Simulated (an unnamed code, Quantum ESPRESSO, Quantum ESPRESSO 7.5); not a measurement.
# Evanescent states of KZnF3, cubic perovskite type, lattice constant set to 4.047 Å

Aim: how fast states decay in the gap of KZnF3, cubic perovskite type, lattice constant set to 4.047 Å.

Method: plane-wave DFT, LDA, GBRV ultrasoft pseudopotentials (cross-check by the unnamed code with PAW datasets), in Quantum ESPRESSO 7.5.

**1. The structure**

Symmetry: Pm-3m, No. 221, cubic system. The conventional cell has a = 4.047 Å, b = 4.047 Å, c = 4.047 Å, α = 90.00°, β = 90.00°, γ = 90.00°. Nearest to K lie 12 F at 2.86 Å. Nearest to F lie 2 Zn at 2.02 Å and 4 K at 2.86 Å. Nearest to Zn lie 6 F at 2.02 Å. Farther neighbours and most contacts between anions are not listed.

**2. Self-consistent run**

pwcond needs a cell whose third axis lies along the current and stands perpendicular to the other two.

Contents of scf.in:

```
&control
  prefix = 'scf'
  outdir = './out'
  pseudo_dir = './pseudo'
  calculation = 'scf'
  tprnfor = .true.
/
&system
  ibrav = 0
  nat = 5
  ntyp = 3
  ecutwfc = 40
  ecutrho = 200
  occupations = 'fixed'
  nbnd = 29
/
&electrons
  conv_thr = 1e-09
  mixing_beta = 0.6
  electron_maxstep = 120
/
ATOMIC_SPECIES
  K   39.0983  k_lda_v1.4.uspp.F.UPF
  F   18.9984  f_lda_v1.4.uspp.F.UPF
  Zn  65.3800  zn_lda_v1.uspp.F.UPF
CELL_PARAMETERS angstrom
  4.04700000000000 0.00000000000000 0.00000000000000
  0.00000000000000 4.04700000000000 0.00000000000000
  0.00000000000000 0.00000000000000 4.04700000000000
ATOMIC_POSITIONS crystal
  K   0.000000000000 0.000000000000 0.000000000000
  F   0.500000000000 0.500000000000 0.000000000000
  Zn  0.500000000000 0.500000000000 0.500000000000
  F   0.500000000000 0.000000000000 0.500000000000
  F   0.000000000000 0.500000000000 0.500000000000
K_POINTS automatic
  6 6 6 0 0 0
```

Run with:

```bash
OMP_NUM_THREADS=1 mpirun -n 2 pw.x -nk 2 -in scf.in > scf.out
```

The log of the run:

```text
Program PWSCF v.7.5 starts
[citation notice left out]

     Parallel version (MPI & OpenMP), running on       2 processor cores
     Number of MPI processes:                 2
     Threads/MPI process:                     1

     MPI processes distributed on     1 nodes
[...]
Current dimensions of program PWSCF are:
     Max number of different atomic species (ntypx) = 10
     Max number of k-points (npk) =  40000
     Max angular momentum in pseudopotentials (lmaxx) =  4
     Message from routine setup:
     using ibrav=0 with symmetry is DISCOURAGED, use correct ibrav instead

     K-points division:     npool     =       2
     Subspace diagonalization in iterative solution of the eigenvalue problem:
     a serial algorithm will be used

     G-vector sticks info
     --------------------
     sticks:   dense  smooth     PW     G-vecs:    dense   smooth      PW
     Sum         941     749    233                21367    15419    2601

     Using Slab Decomposition

     bravais-lattice index     =            0
     lattice parameter (alat)  =       7.6477  a.u.
     unit-cell volume          =     447.2972 (a.u.)^3
     number of atoms/cell      =            5
     number of atomic types    =            3
     number of electrons       =        50.00
     number of Kohn-Sham states=           29
     kinetic-energy cutoff     =      40.0000  Ry
     charge density cutoff     =     200.0000  Ry
     scf convergence threshold =      1.0E-09
     mixing beta               =       0.6000
     number of iterations used =            8  plain     mixing
     Exchange-correlation= SLA  PZ   NOGX NOGC
                           (   1   1   0   0   0   0   0)

     celldm(1)=   7.647722  celldm(2)=   0.000000  celldm(3)=   0.000000
     celldm(4)=   0.000000  celldm(5)=   0.000000  celldm(6)=   0.000000

     crystal axes: (cart. coord. in units of alat)
               a(1) = (   1.000000   0.000000   0.000000 )
               a(2) = (   0.000000   1.000000   0.000000 )
               a(3) = (   0.000000   0.000000   1.000000 )

     reciprocal axes: (cart. coord. in units 2 pi/alat)
               b(1) = (  1.000000  0.000000  0.000000 )
               b(2) = (  0.000000  1.000000  0.000000 )
               b(3) = (  0.000000  0.000000  1.000000 )

     PseudoPot. # 1 for K  read from file:
     ./pseudo/k_lda_v1.4.uspp.F.UPF
     Pseudo is Ultrasoft + core correction, Zval =  9.0
     Generated by new atomic code, or converted to UPF format
     Using radial grid of  841 points,  6 beta functions with:
                l(1) =   0
                l(2) =   0
                l(3) =   1
                l(4) =   1
                l(5) =   2
                l(6) =   2
     Q(r) pseudized with  6 coefficients,  rinner =    1.500   1.500   1.500
                                                       1.500   1.500

     PseudoPot. # 2 for F  read from file:
     ./pseudo/f_lda_v1.4.uspp.F.UPF
     Pseudo is Ultrasoft, Zval =  7.0
     Generated by new atomic code, or converted to UPF format
     Using radial grid of  799 points,  4 beta functions with:
                l(1) =   0
                l(2) =   0
                l(3) =   1
                l(4) =   1
     Q(r) pseudized with  8 coefficients,  rinner =    0.950   0.950   0.950

     PseudoPot. # 3 for Zn read from file:
     ./pseudo/zn_lda_v1.uspp.F.UPF
     Pseudo is Ultrasoft, Zval = 20.0
     Generated by new atomic code, or converted to UPF format
     Using radial grid of  943 points,  6 beta functions with:
                l(1) =   0
                l(2) =   0
                l(3) =   1
                l(4) =   1
                l(5) =   2
                l(6) =   2
     Q(r) pseudized with  8 coefficients,  rinner =    1.100   1.100   1.100
                                                       1.100   1.100

     atomic species   valence    mass     pseudopotential
     K                 9.00    39.09830     K ( 1.00)
     F                 7.00    18.99840     F ( 1.00)
     Zn               20.00    65.38000     Zn( 1.00)

     48 Sym. Ops., with inversion, found

   Cartesian axes

     site n.     atom                  positions (alat units)
         1        K      tau(   1) = (   0.0000000   0.0000000   0.0000000  )
         2        F      tau(   2) = (   0.5000000   0.5000000   0.0000000  )
         3        Zn     tau(   3) = (   0.5000000   0.5000000   0.5000000  )
         4        F      tau(   4) = (   0.5000000   0.0000000   0.5000000  )
         5        F      tau(   5) = (   0.0000000   0.5000000   0.5000000  )

     number of k points=    20
                       cart. coord. in units 2pi/alat
        k(    1) = (   0.0000000   0.0000000   0.0000000), wk =   0.0092593
        k(    2) = (   0.0000000   0.0000000   0.1666667), wk =   0.0555556
        k(    3) = (   0.0000000   0.0000000   0.3333333), wk =   0.0555556
        k(    4) = (   0.0000000   0.0000000  -0.5000000), wk =   0.0277778
        k(    5) = (   0.0000000   0.1666667   0.1666667), wk =   0.1111111
        k(    6) = (   0.0000000   0.1666667   0.3333333), wk =   0.2222222
        k(    7) = (   0.0000000   0.1666667  -0.5000000), wk =   0.1111111
        k(    8) = (   0.0000000   0.3333333   0.3333333), wk =   0.1111111
        k(    9) = (   0.0000000   0.3333333  -0.5000000), wk =   0.1111111
        k(   10) = (   0.0000000  -0.5000000  -0.5000000), wk =   0.0277778
[...]
k(   20) = (  -0.5000000  -0.5000000  -0.5000000), wk =   0.0092593

     Dense  grid:    21367 G-vectors     FFT dimensions: (  36,  36,  36)

     Smooth grid:    15419 G-vectors     FFT dimensions: (  32,  32,  32)

     Estimated max dynamical RAM per process >      59.44 MB

     Estimated total dynamical RAM >     113.67 MB

     Initial potential from superposition of free atoms

     starting charge      49.4971, renormalised to      50.0000
     Starting wfcs are   33 randomized atomic wfcs

     total cpu time spent up to now is        0.8 secs

     per-process dynamical memory:    50.2 Mb

     Self-consistent Calculation

     iteration #  1     ecut=    40.00 Ry     beta= 0.60
     Davidson diagonalization with overlap
     ethr =  1.00E-02,  avg # of iterations =  5.9

     total cpu time spent up to now is        1.6 secs

     total energy              =    -663.98660800 Ry
     estimated scf accuracy    <       0.71030030 Ry

     iteration #  2     ecut=    40.00 Ry     beta= 0.60
[...]
total energy              =    -664.24501748 Ry
     estimated scf accuracy    <       0.59916546 Ry

     iteration #  3     ecut=    40.00 Ry     beta= 0.60
[...]
total energy              =    -664.34292494 Ry
     estimated scf accuracy    <       0.00754097 Ry

     iteration #  4     ecut=    40.00 Ry     beta= 0.60
[...]
total energy              =    -664.34675986 Ry
     estimated scf accuracy    <       0.00388264 Ry

     iteration #  5     ecut=    40.00 Ry     beta= 0.60
[...]
total energy              =    -664.34677493 Ry
     estimated scf accuracy    <       0.00063706 Ry

     iteration #  6     ecut=    40.00 Ry     beta= 0.60
[...]
total energy              =    -664.34698490 Ry
     estimated scf accuracy    <       0.00005970 Ry

     iteration #  7     ecut=    40.00 Ry     beta= 0.60
[...]
total energy              =    -664.34699805 Ry
     estimated scf accuracy    <       0.00000065 Ry

     iteration #  8     ecut=    40.00 Ry     beta= 0.60
[...]
total energy              =    -664.34699886 Ry
     estimated scf accuracy    <       0.00000003 Ry

     iteration #  9     ecut=    40.00 Ry     beta= 0.60
[...]
total energy              =    -664.34699887 Ry
     estimated scf accuracy    <          6.6E-09 Ry

     iteration # 10     ecut=    40.00 Ry     beta= 0.60
[...]
End of self-consistent calculation

          k = 0.0000 0.0000 0.0000 (  1935 PWs)   bands (ev):

  -117.1535 -71.8288 -71.8288 -71.8288 -22.1960 -16.8201 -16.1467 -16.1467
    -5.8839  -5.8839  -5.8839   0.1985   0.1985   0.1985   0.8394   0.8394
     0.8394   1.1817   1.1817   2.3483   2.3483   2.3483   2.5620   2.5620
     2.5620   7.9722  12.8680  12.8680  13.4399

          k = 0.0000 0.0000 0.1667 (  1903 PWs)   bands (ev):

  -117.1535 -71.8289 -71.8288 -71.8288 -22.1896 -16.7860 -16.1791 -16.1448
    -5.8812  -5.8702  -5.8702  -0.3334   0.2091   0.2091   0.7544   0.7544
     0.8405   1.1819   1.4974   2.2887   2.3785   2.3785   2.5165   2.5753
     2.5753   8.5225  13.0568  13.1012  13.7418

          k = 0.0000 0.0000 0.3333 (  1924 PWs)   bands (ev):

  -117.1535 -71.8289 -71.8288 -71.8288 -22.1769 -16.7055 -16.2562 -16.1409
    -5.8777  -5.8444  -5.8444  -0.9820   0.2549   0.2549   0.5698   0.5698
     0.8428   1.1823   1.5640   2.1732   2.3884   2.3884   2.6177   2.6424
     2.6424   9.8152  12.9299  13.5944  14.8995

          k = 0.0000 0.0000-0.5000 (  1936 PWs)   bands (ev):

  -117.1535 -71.8290 -71.8288 -71.8288 -22.1705 -16.6535 -16.3064 -16.1390
    -5.8758  -5.8314  -5.8314  -1.2336   0.3277   0.3277   0.4313   0.4313
     0.8439   1.1824   1.4979   2.1171   2.3800   2.3800   2.6859   2.6859
     2.7117  10.7898  12.4302  13.8581  15.3358

          k = 0.0000 0.1667 0.1667 (  1909 PWs)   bands (ev):

  -117.1535 -71.8289 -71.8288 -71.8288 -22.1838 -16.7507 -16.1919 -16.1607
    -5.8996  -5.8577  -5.8537  -0.3639  -0.2948   0.2195   0.5798   0.7066
     0.8099   1.3848   1.7067   2.2179   2.3065   2.4035   2.4212   2.5717
     2.9167   8.9851  13.2612  13.3783  13.9299

          k = 0.0000 0.1667 0.3333 (  1915 PWs)   bands (ev):

  -117.1535 -71.8289 -71.8288 -71.8288 -22.1720 -16.6662 -16.2600 -16.1637
    -5.9040  -5.8528  -5.8323  -1.0049  -0.2994   0.2634   0.3171   0.5481
     0.7972   1.4596   1.7708   2.1727   2.2396   2.4445   2.5797   2.6186
     3.2013  10.1397  13.2209  13.8226  14.9163

[...]
highest occupied, lowest unoccupied level (ev):     4.3607    7.9722

!    total energy              =    -664.34699887 Ry
     estimated scf accuracy    <          2.7E-10 Ry

     The total energy is the sum of the following terms:
     one-electron contribution =    -550.69980372 Ry
     hartree contribution      =     296.93778229 Ry
     xc contribution           =     -78.12552141 Ry
     ewald contribution        =    -332.45945603 Ry

     convergence has been achieved in  10 iterations

     Forces acting on atoms (cartesian axes, Ry/au):

     atom    1 type  1   force =     0.00000000    0.00000000    0.00000000
     atom    2 type  2   force =     0.00000000    0.00000000    0.00000000
     atom    3 type  3   force =     0.00000000    0.00000000    0.00000000
     atom    4 type  2   force =     0.00000000    0.00000000    0.00000000
     atom    5 type  2   force =     0.00000000    0.00000000    0.00000000

     Total force =     0.000000     Total SCF correction =     0.000000

[...]
=------------------------------------------------------------------------------=
   JOB DONE.
=------------------------------------------------------------------------------=
```

Run time: 9.6 s. Hardware: 2 MPI ranks of Arm Neoverse V1, shared host; peak memory 0.22 GiB.

Read from the output:

```
free energy                          : -9038.9014 eV
valence top, on the run's zero       : 4.361 eV
conduction bottom, on the run's zero : 7.972 eV
gap by band count                    : 3.611 eV
```

The run needed 10 iterations to bring the estimated error under 1e-09 Ry.

[end of part 1 of 4]

[Logs are printed without paths, hosts, clocks, repeated set-up lines and the standing remarks that a program may print on its own settings, such as how far it seeks lower states.]

[Hosts, paths, dates, database ids (printed as entryN), source tags and the programs' standing remarks are cut or masked in the printed files.]

[Maps of the electrostatic potential energy from the unnamed code leave out the sawtooth potential of an applied field or a dipole correction, so their vacuum need not be flat; planar profiles and work functions include it.]
